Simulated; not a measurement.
# Simulated STM of Ni(110)-(2x1)-Li, hollow site, part 2 of 4

What would an STM show on Ni(110)-(2x1)-Li, hollow site at several biases?

Plane-wave DFT, PBE, built-in PAW (the session's first sound run).

So far, work function, upper face (eV): step 2 (relaxation) 2.78.

## 3. Band densities for the images

This step: plane-wave DFT, PBE, built-in PAW; Tersoff-Hamann images.

In the Tersoff-Hamann model the current follows the density of the states between the Fermi level and the bias, at the tip's place. That density is a faint tail, so the mesh is dense, empty bands are added and converged tightly, and narrow windows give the spectrum.

The input, input.yaml:

```yaml
crystal:
  lattice:
    - [3.52, 0.0, 0.0]
    - [0.0, 4.9780317396, 0.0]
    - [0.0, 0.0, 23.3773229887]
  atoms:
    - { symbol: Ni, position: [0.0, 0.0, 0.3636002293], spin: 0.7 }
    - { symbol: Ni, position: [0.0, 0.5, 0.3636002293], spin: 0.7 }
    - { symbol: Ni, position: [0.5, 0.25, 0.41683592], spin: 0.7 }
    - { symbol: Ni, position: [0.5, 0.75, 0.41683592], spin: 0.7 }
    - { symbol: Ni, position: [0.0, -8.71839e-05, 0.4681167147], spin: 0.7 }
    - { symbol: Ni, position: [0.0, 0.5000871839, 0.4681167147], spin: 0.7 }
    - { symbol: Ni, position: [0.5, 0.25, 0.5248639271], spin: 0.7 }
    - { symbol: Ni, position: [0.5, 0.75, 0.5250419655], spin: 0.7 }
    - { symbol: Ni, position: [0.0, -0.0014659469, 0.5720348239], spin: 0.7 }
    - { symbol: Ni, position: [0.0, 0.5014659469, 0.5720348239], spin: 0.7 }
    - { symbol: Li, position: [0.5, 0.25, 0.6345630428] }
magnetization:
  spin_polarized: true
kpoints:
  mp_grid: { grid: [18, 12, 1] }
hamiltonian:
  xc: pbe
scf:
  occupations: { method: fermi_dirac, width: 0.05 }
  convergence: { dr2_threshold: 1.0e-09 }
  n_extra_bands: 23
efield:
  axis: 3
  dipole_correction: true
  ramp_position: 0.97
  ramp_width: 0.06
output:
  band_densities:
    - { e_range: [-0.2, 0] }
    - { e_range: [-0.7, 0] }
    - { e_range: [-1.5, 0] }
    - { e_range: [0, 0.2] }
    - { e_range: [0, 0.7] }
    - { e_range: [0, 1.5] }
    - { e_range: [-2.0, -1.8] }
    - { e_range: [-1.8, -1.6] }
    - { e_range: [-1.6, -1.4] }
    - { e_range: [-1.4, -1.2] }
    - { e_range: [-1.2, -1.0] }
    - { e_range: [-1.0, -0.8] }
    - { e_range: [-0.8, -0.6] }
    - { e_range: [-0.6, -0.4] }
    - { e_range: [-0.4, -0.2] }
    - { e_range: [0.2, 0.4] }
    - { e_range: [0.4, 0.6] }
    - { e_range: [0.6, 0.8] }
    - { e_range: [0.8, 1.0] }
    - { e_range: [1.0, 1.2] }
    - { e_range: [1.2, 1.4] }
    - { e_range: [1.4, 1.6] }
    - { e_range: [1.6, 1.8] }
    - { e_range: [1.8, 2.0] }
  band_residual_tolerance: 0.0001
  dos: { projected: true, e_range: [-5, 4] }
  write_potential: true
  write_density: true
  volumetric_format: npy
```

On the command line:

```console
$ dft run input.yaml --threads 4 --pin off --max-ram 12288MiB --backend cpu --events-out ev --progress --plain --runs-dir out
```

Numbers of over 12 decimals in the logs are rounded to 6 here.

Log:

```text
[...]
Crystal: 11 atoms, lattice volume = 409.633 Å³
Basis set: ecut = 420 eV, 8029 PW (Γ)
Bands: 115, of which v1, the nominal top of the filled ones, is band 92 counted from 1 (91 counted from 0)
Symmetry: 4 space group operations
k-points: 70 of 216
[...]
Starting moments: Σ|m| = 7 μB on 10 of 11 sites
[...]
SCF iter   1: F=—  HF=-58588.593637 eV  |F-HF|=—  |Δ(HF+E_count)|=         —  Δρ=3.14e-2 (↑2.18e-2 ↓3.14e-2)  dr2=1.30e1  dr2_m=1.99e0  M=8.356 μB ∫|m|=8.776 μB  β_m=1.00  ethr=3.10e-3  p=0.000 e·Å  D=4.10e-7 V/Å  ΔV_dip=-0.00 eV  dr2_dipole=2.92e-1  V_vac-E_F(+/−)=7.12/7.12 eV  ⟨swp⟩=9.9  Hψ=82100  notcnv=0  defer=850
[...]
SCF iter  19: F=-58597.929727 eV  HF=-58597.929727 eV  |F-HF|=2.33e-10  |Δ(HF+E_count)|=  2.26e-10  Δρ=2.19e-7 (↑8.16e-8 ↓2.19e-7)  dr2=2.71e-10  dr2_m=2.66e-11  M=6.563 μB ∫|m|=7.603 μB  ethr=1.00e-12  p=0.166 e·Å  D=7.35e-2 V/Å  ΔV_dip=-1.72 eV  dr2_dipole=8.46e-13  V_vac-E_F(+/−)=2.79/4.51 eV  ⟨swp⟩=18.2  Hψ=75304  notcnv=0
SCF 1 converged in 19 iterations: F = -58597.929727 eV  dr2 = 2.71e-10
[...]
SCF converged after 19 iterations
Magnetization: 6.5635 μB (94.7817 up, 88.2183 down)
Absolute magnetization: 7.6096 μB (∫|ρ↑−ρ↓|, with the PAW one-centre terms)
[...]
Per-site moments (μB) at R_I (Å): [(0.813287, 1.007868), (0.813287, 1.007868), (0.698731, 1.017515), (0.691658, 1.017334), (0.711051, 1.002101), (0.711051, 1.002101), (0.615404, 1.000313), (0.656232, 0.996436), (0.643345, 0.996436), (0.643345, 0.996436), (-0.018575, 1.057845)]
Free energy (F): -58597.929727 eV
[...]
Internal energy: -58597.786448 eV  (E = F + TS)
E sigma→0 (E₀):  -58597.858088 eV
Entropy (-TS):   -0.143279 eV (-13.025 meV/atom)
Fermi energy:    2.366787 eV
Dipole field:    D = 0.073477 V/Å  (p = 0.166335 e·Å, saw-weighted, corrected)
Work function:   Φ+ = 2.7911 eV   Φ− = 4.5088 eV
[...]
--- Band table (eV; the first three rows and the last of 140) ---
  k-point 0 ↑: bands = [... 88 lower, 1.7044, 1.7374, 1.8155, 1.8278, 1.8676, 1.8939, 3.0259, 3.4439, ... 19 higher]
  k-point 1 ↑: bands = [... 88 lower, 1.7050, 1.7248, 1.8004, 1.8112, 1.8615, 1.8693, 2.8452, 3.0539, ... 19 higher]
  k-point 2 ↑: bands = [... 88 lower, 1.6962, 1.7226, 1.7467, 1.8016, 1.8214, 1.8703, 2.3357, 2.4966, ... 19 higher]
  k-point 69 ↓: bands = [... 88 lower, 2.1619, 2.4708, 2.4966, 2.6463, 2.7539, 2.8394, 2.9025, 3.5301, ... 19 higher]
--- Band densities, each state counted as filled ---
  window                                       electrons  max residual (eV)  cut levels
  e_range: [-0.2, 0]                 0.416667 + 3.245370             3.8e-6           0
  e_range: [-0.7, 0]                5.462963 + 11.175926             3.8e-6           0
  e_range: [-1.5, 0]               19.569444 + 22.018519             3.8e-6           0
  e_range: [0, 0.2]                  0.314815 + 3.199074             7.9e-6           1
  e_range: [0, 0.7]                  1.166667 + 6.861111             4.9e-5           0
  e_range: [0, 1.5]                  2.847222 + 8.800926             5.0e-5           0
  e_range: [-2, -1.8]                2.754630 + 2.125000             2.7e-6           0
  e_range: [-1.8, -1.6]              2.287037 + 2.773148             2.5e-6           0
  e_range: [-1.6, -1.4]              3.069444 + 3.356481             2.5e-6           0
  e_range: [-1.4, -1.2]              3.236111 + 2.787037             2.5e-6           0
  e_range: [-1.2, -1]                2.833333 + 2.337963             2.7e-6           0
  e_range: [-1, -0.8]                4.134259 + 2.666667             2.4e-6           0
  e_range: [-0.8, -0.6]              4.875000 + 2.736111             2.4e-6           0
  e_range: [-0.6, -0.4]              2.152778 + 3.203704             2.6e-6           0
  e_range: [-0.4, -0.2]              0.361111 + 3.143519             2.7e-6           0
  e_range: [0.2, 0.4]                0.319444 + 2.893519             7.5e-6           1
  e_range: [0.4, 0.6]                0.430556 + 0.504630             3.8e-5           0
  e_range: [0.6, 0.8]                0.296296 + 0.486111             4.9e-5           0
  e_range: [0.8, 1]                  0.375000 + 0.412037             5.0e-5           0
  e_range: [1, 1.2]                  0.546296 + 0.592593             4.8e-5           0
  e_range: [1.2, 1.4]                0.444444 + 0.500000             4.2e-5           0
  e_range: [1.4, 1.6]                0.287037 + 0.412037             4.8e-5           0
  e_range: [1.6, 1.8]                0.273148 + 0.453704             4.9e-5           0
  e_range: [1.8, 2]                  0.425926 + 0.263889             4.1e-5           0
```

Elapsed: 6.2 min, on 4 threads of Intel Xeon Platinum 8488C (Sapphire Rapids), shared host; peak memory 6.1 GiB; 23 min of CPU time.

This step gave:

```
energy at zero smearing        : -58597.8581 eV
total moment                   : 6.563 μB
work function, upper face      : 2.791 eV
work function, lower face      : 4.509 eV
dipole along the normal        : 0.1663 e·Å
decay constant at -0.2 V       : 0.8674 Å⁻¹
decay constant at -0.7 V       : 0.9138 Å⁻¹
decay constant at -1.5 V       : 0.9458 Å⁻¹
decay constant at +0.2 V       : 0.8923 Å⁻¹
decay constant at +0.7 V       : 0.8218 Å⁻¹
decay constant at +1.5 V       : 0.6852 Å⁻¹
step between the vacuum levels : -1.718 eV
```

Tip height over the top atom over a1 and a2. Constant current at the density 4.108e-05 e/Å^3, sample bias +0.2 V.

Ten even steps from '0' (2.73 Å) to '9' (3.19 Å):
```
555554443333333334445555
444333322221112222333344
333222211100000111222233
222211110000000001111222
222211110000000001111222
333222211100000111222233
444333322221112222333344
555554443333333334445555
666666555544444555566666
887777766665556666777778
988888877766666777888888
999998888777777788889999
999999988877777888999999
999999988877777888999999
999998888777777788889999
988888877766666777888888
887777766665556666777778
666666555544444555566666
```
Columns: a1 from 0 to 0.958; rows upwards: a2 from 0 to 0.944.

Tip height over the top atom over a1 and a2. Constant current at the density 1.232e-05 e/Å^3, sample bias +0.7 V.

Ten even steps from '0' (4.38 Å) to '9' (4.60 Å):
```
444444333333333333344444
332222222111111122222223
111111110000000001111111
111000000000000000000011
111000000000000000000011
111111110000000001111111
332222222111111122222223
444444333333333333344444
665555555544444555555556
777777666666666666677777
888888877777777777888888
999999888888888888899999
999999999888888899999999
999999999888888899999999
999999888888888888899999
888888877777777777888888
777777666666666666677777
665555555544444555555556
```
Columns: a1 from 0 to 0.958; rows upwards: a2 from 0 to 0.944.

Tip height over the top atom over a1 and a2. Constant current at the density 1.504e-03 e/Å^3, sample bias +1.5 V.

Ten even steps from '0' (2.69 Å) to '9' (3.20 Å):
```
444444444443334444444444
333332222222222222223333
111111111100000111111111
111000000000000000000011
111000000000000000000011
111111111100000111111111
333332222222222222223333
444444444443334444444444
666666655555555555666666
777777777777677777777777
888888888888888888888888
999999999988888999999999
999999999999999999999999
999999999999999999999999
999999999988888999999999
888888888888888888888888
777777777777677777777777
666666655555555555666666
```
Columns: a1 from 0 to 0.958; rows upwards: a2 from 0 to 0.944.

Tip height over the top atom over a1 and a2. Constant current at the density 6.601e-06 e/Å^3, sample bias -0.7 V, tip polarisation 0.4 along the up spin.

Ten even steps from '0' (4.42 Å) to '9' (4.57 Å):
```
444443333332223333334444
333222221111111112222233
221111110000000001111112
111110000000000000001111
111110000000000000001111
221111110000000001111112
333222221111111112222233
444443333332223333334444
665555554444444445555556
777776666655555666667777
888888777777777777788888
999998888877777888889999
999999988888888888999999
999999988888888888999999
999998888877777888889999
888888777777777777788888
777776666655555666667777
665555554444444445555556
```
Columns: a1 from 0 to 0.958; rows upwards: a2 from 0 to 0.944.

Density over a1 and a2. Constant height 4.5 Å over the top atom, sample bias -0.2 V, tip polarisation 0.4 along the up spin.

Ten even steps from '0' (2.17 × 1e-6 e/Å³) to '9' (2.84 × 1e-6 e/Å³):
```
333333333222222233333333
222211111111111111111222
111100000000000000000111
000000000000000000000000
000000000000000000000000
111100000000000000000111
222211111111111111111222
333333333222222233333333
555554444444444444445555
666666666655555666666666
888887777777777777778888
999999888888888888899999
999999999988888999999999
999999999988888999999999
999999888888888888899999
888887777777777777778888
666666666655555666666666
555554444444444444445555
```
Columns: a1 from 0 to 0.958; rows upwards: a2 from 0 to 0.944.

Local density of states 4 A over the top atom against energy, zero at the Fermi level; values in e/(Å³ eV):

```csv
energy (eV),mean over the cell,over Li (atom 11),over Ni (atom 9)
-1.90,1.6e-6,2.0e-6,1.7e-6
-1.70,6.0e-6,7.2e-6,6.1e-6
-1.50,1.0e-5,1.2e-5,1.0e-5
-1.30,1.0e-5,1.1e-5,1.1e-5
-1.10,2.1e-5,2.3e-5,2.1e-5
-0.90,2.8e-5,3.0e-5,2.9e-5
-0.70,2.7e-5,3.0e-5,2.8e-5
-0.50,2.2e-5,2.4e-5,2.3e-5
-0.30,2.6e-5,2.8e-5,2.8e-5
-0.10,4.2e-5,4.8e-5,4.3e-5
0.10,3.6e-5,4.1e-5,3.7e-5
0.30,2.4e-5,3.0e-5,2.5e-5
0.50,2.1e-5,2.5e-5,2.2e-5
0.70,2.4e-4,2.7e-4,2.4e-4
0.90,3.8e-4,4.2e-4,3.8e-4
1.10,6.5e-4,7.5e-4,6.6e-4
1.30,4.5e-4,5.2e-4,4.6e-4
1.50,3.7e-4,4.8e-4,3.7e-4
1.70,3.7e-4,5.7e-4,3.7e-4
1.90,9.0e-4,0.00103,9.0e-4
```

The spin polarisation of the vacuum states at 4 A by energy, zero at the Fermi level:

```
energy (eV)  mean over the cell  over Li (atom 11)  over Ni (atom 9)
      -1.90               0.126              0.162             0.137
      -1.70               0.445              0.402             0.456
      -1.50               0.102             0.0617             0.113
      -1.30               0.190              0.133             0.173
      -1.10              -0.659             -0.692            -0.647
      -0.90              -0.361             -0.366            -0.345
      -0.70               0.329              0.348             0.328
      -0.50              -0.212             -0.184            -0.222
      -0.30              -0.377             -0.350            -0.393
      -0.10              -0.690             -0.686            -0.684
       0.10              -0.688             -0.708            -0.671
       0.30              -0.544             -0.565            -0.535
       0.50              -0.361             -0.442            -0.303
       0.70               0.895              0.881             0.887
       0.90              0.0924             0.0973            0.0914
       1.10              -0.350             -0.339            -0.340
       1.30              -0.317             -0.327            -0.308
       1.50              -0.109            -0.0590            -0.117
       1.70              -0.192             -0.180            -0.192
       1.90               0.513              0.445             0.509
```

States from 0 to 0.2 eV. The planar mean of the window's density by height over the top atom:

```csv
height over the top atom (Å),planar mean of the window's density (e/Å³)
1.50,4.6e-4
1.75,3.2e-4
2.00,2.2e-4
2.25,1.4e-4
2.50,9.5e-5
2.75,6.3e-5
3.00,4.1e-5
3.25,2.7e-5
3.50,1.7e-5
3.75,1.1e-5
4.00,7.1e-6
4.25,4.6e-6
4.50,2.9e-6
4.75,1.8e-6
5.00,1.2e-6
5.25,7.3e-7
5.50,4.6e-7
5.75,2.9e-7
6.00,1.8e-7
6.25,1.1e-7
6.50,7.1e-8
6.75,4.5e-8
7.00,2.8e-8
```

Projected DOS per atom over height of the atomic layer and energy from the Fermi level. Layers: Ni2 Ni2 Ni2 Ni2 Ni2 Li from below.

Ten even steps from '_' (0.02 states/eV) to '@' (4.11 states/eV), each cell a mean:
```
____________
____________
____________
____________
____________
____________
____________
____________
..........__
++==----==__
++----==++__
@@##%%##@@__
%%++++++##__
%%****++%%__
**++==++**__
++**++++++__
==++--++==__
::======--__
..--====::__
..::--::..__
__..::..____
____________
```
Columns: height of the atomic layer (Å) from 8.5 to 14.8 (not evenly spaced); rows upwards: energy from the Fermi level (eV) from -4.97 to 3.92.

Site moment by atom:

```
atom  site moment (μB)
 Ni1             0.813
 Ni2             0.813
 Ni3             0.699
 Ni4             0.692
 Ni5             0.711
 Ni6             0.711
 Ni7             0.615
 Ni8             0.656
 Ni9             0.643
Ni10             0.643
Li11            -0.019
```

Spin density in the cb plane at fractional x = 0.500, with atoms of Ni and Li within 0.2 Å of it.

Ten even steps from '0' (0.0 e/Å³) to '9' (2.3 e/Å³), each cell a mean:
```
00000000000000000000000000000000000000000000
00000000001000000100000000000000000000000000
00000000027300002730000000000000000000000000
00000000027200002720000000000000000000000000
00000000001000000100000000000000000000000000
00000000000000000000000000000000000000000000
00000000000000000000000000000000000000000000
00000000000000000000000000000000000000000000
00000000013100001310000000000000000000000000
00000000029300002830000000000000000000000000
00000000013100001310000000000000000000000000
00000000000000000000000000000000000000000000
00000000000000000000000000000000000000000000
```
Columns run along c (16.0 Å, from fractional 0.26 to 0.95 of the cell), rows up along b (5.0 Å). Atoms in or near the plane, at fractional coordinates: Ni at (0.42, 0.25), Ni at (0.42, 0.75), Ni at (0.52, 0.25), Ni at (0.53, 0.75), Li at (0.63, 0.25).

Band density in the cb plane at fractional x = 0.500, with atoms of Ni and Li within 0.2 Å of it.

Ten steps, logarithmic in the rise over the least value, from '0' (0.00 × 1e-1 Å⁻³) to '9' (9.86 × 1e-1 Å⁻³), each cell a mean:
```
00000000011100001110000000000000000000000000
00000000145420014542000000000000000000000000
00000001379740147984100000000000000000000000
00000001379740147984100000000000000000000000
00000000145420014542000000000000000000000000
00000000011100001110000000000000000000000000
00000000001000000000000000000000000000000000
00000000123210012321000000000000000000000000
00000000258630025763000000000000000000000000
00000000379841037984100000000000000000000000
00000000258630025763000000000000000000000000
00000000123210012321000000000000000000000000
00000000000000000000000000000000000000000000
```
Columns run along c (16.0 Å, from fractional 0.26 to 0.95 of the cell), rows up along b (5.0 Å). Atoms in or near the plane, at fractional coordinates: Ni at (0.42, 0.25), Ni at (0.42, 0.75), Ni at (0.52, 0.25), Ni at (0.53, 0.75), Li at (0.63, 0.25).

Band density in the cb plane at fractional x = 0.500, with atoms of Ni and Li within 0.2 Å of it.

Values in Å⁻³, 7 rows by 16 columns, each cell a mean:
```
0.0 0.0 0.0 0.1 0.1 0.0 0.2 0.0 0.0 0.0 0.0 0.0 0.0 0.0 0.0 0.0
0.0 0.0 0.0 1.6 0.6 0.2 2.3 0.1 0.0 0.0 0.0 0.0 0.0 0.0 0.0 0.0
0.0 0.0 0.0 0.3 0.1 0.1 0.4 0.0 0.0 0.0 0.0 0.0 0.0 0.0 0.0 0.0
0.0 0.0 0.0 0.0 0.0 0.0 0.0 0.0 0.0 0.0 0.0 0.0 0.0 0.0 0.0 0.0
0.0 0.0 0.0 0.8 0.3 0.1 1.0 0.0 0.0 0.0 0.0 0.0 0.0 0.0 0.0 0.0
0.0 0.0 0.0 1.2 0.5 0.1 1.6 0.0 0.0 0.0 0.0 0.0 0.0 0.0 0.0 0.0
0.0 0.0 0.0 0.0 0.0 0.0 0.1 0.0 0.0 0.0 0.0 0.0 0.0 0.0 0.0 0.0
```
Columns run along c (16.0 Å, from fractional 0.26 to 0.95 of the cell), rows up along b (5.0 Å). Atoms in or near the plane, at fractional coordinates: Ni at (0.42, 0.25), Ni at (0.42, 0.75), Ni at (0.52, 0.25), Ni at (0.53, 0.75), Li at (0.63, 0.25).

By hand: a state at energy E under a flat barrier decays with κ = 0.512 √(barrier in eV) Å⁻¹. For the window at +0.2 V the mean barrier is 2.79 − (+0.10) = 2.69 eV, so κ = 0.84 Å⁻¹ for states at the zone centre; the fit gives 0.89 Å⁻¹. It is larger, as for states with momentum along the surface, which decay faster.

Over the biases and setpoints the corrugation runs from 0.14 to 0.52 Å.

[end of part 2 of 4]

[Logs are printed without paths, hosts, clocks, repeated set-up lines and the standing remarks that a program may print on its own settings, such as how far it seeks lower states.]

[Hosts, paths, dates, database ids (printed as entryN), source tags and the programs' standing remarks are cut or masked in the printed files.]
